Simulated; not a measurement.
Rows from a G0W0 calculation on H5PbCBr3N2 (CH(NH2)2PbBr3) (G0W0 on PBE, plane waves, PAW; 4×4×4 mesh, 896 empty bands, screening to 150 eV), in eV. Spin-orbit coupling is left out.

The structure was built from a prototype and need not be the compound's stable phase.

```
row      Σx     Σc     Vxc     Z
  A   -8.36  -3.32  -11.96  0.79
  B  -19.51   2.56  -15.66  0.74
  C  -19.57   2.54  -15.76  0.74
  D  -18.91   0.82  -17.21  0.77
  E   -7.97  -3.29  -11.53  0.79
  F   -8.05  -3.31  -11.64  0.79
```

Question: Which rows are filled states and which are empty ones, and how can one tell?

Filled: B, C and D. Empty: A, E and F. The sign of Σc tells: for a filled state bare exchange, which holds its interaction with itself, lies below Vxc (Σx − Vxc is -1.7 eV or lower here) and screening gives part back as a positive Σc. For an empty state Σx lies above Vxc (+3.6 eV or more) and the Coulomb hole leaves Σc negative.

Run time: 8.7 min on 1 × NVIDIA H100 80GB HBM3 (shared by up to 6 runs) with 3 threads of AMD EPYC 7R13 (Zen 3), shared host (G0W0, PBE, H5PbCBr3N2, 12 atoms, k-mesh 4×4×4, cutoff 420 eV, 896 empty bands, screening cutoff 150 eV, contour deformation).

[Paths, hosts, dates, memory and timing lines, banners, echoed tables and standing remarks are left out of the program output.]

[Logs are printed without paths, hosts, clocks, repeated set-up lines and the standing remarks that a program may print on its own settings, such as how far it seeks lower states.]

[Runs of the session that timed out or met a known fault of the program may be left out.]

[Cells called generated may have been cut or substituted from an entry of the Crystallography Open Database or the Materials Project.]

[Hosts, paths, dates, database ids (printed as entryN), source tags and the programs' standing remarks are cut or masked in the printed files.]
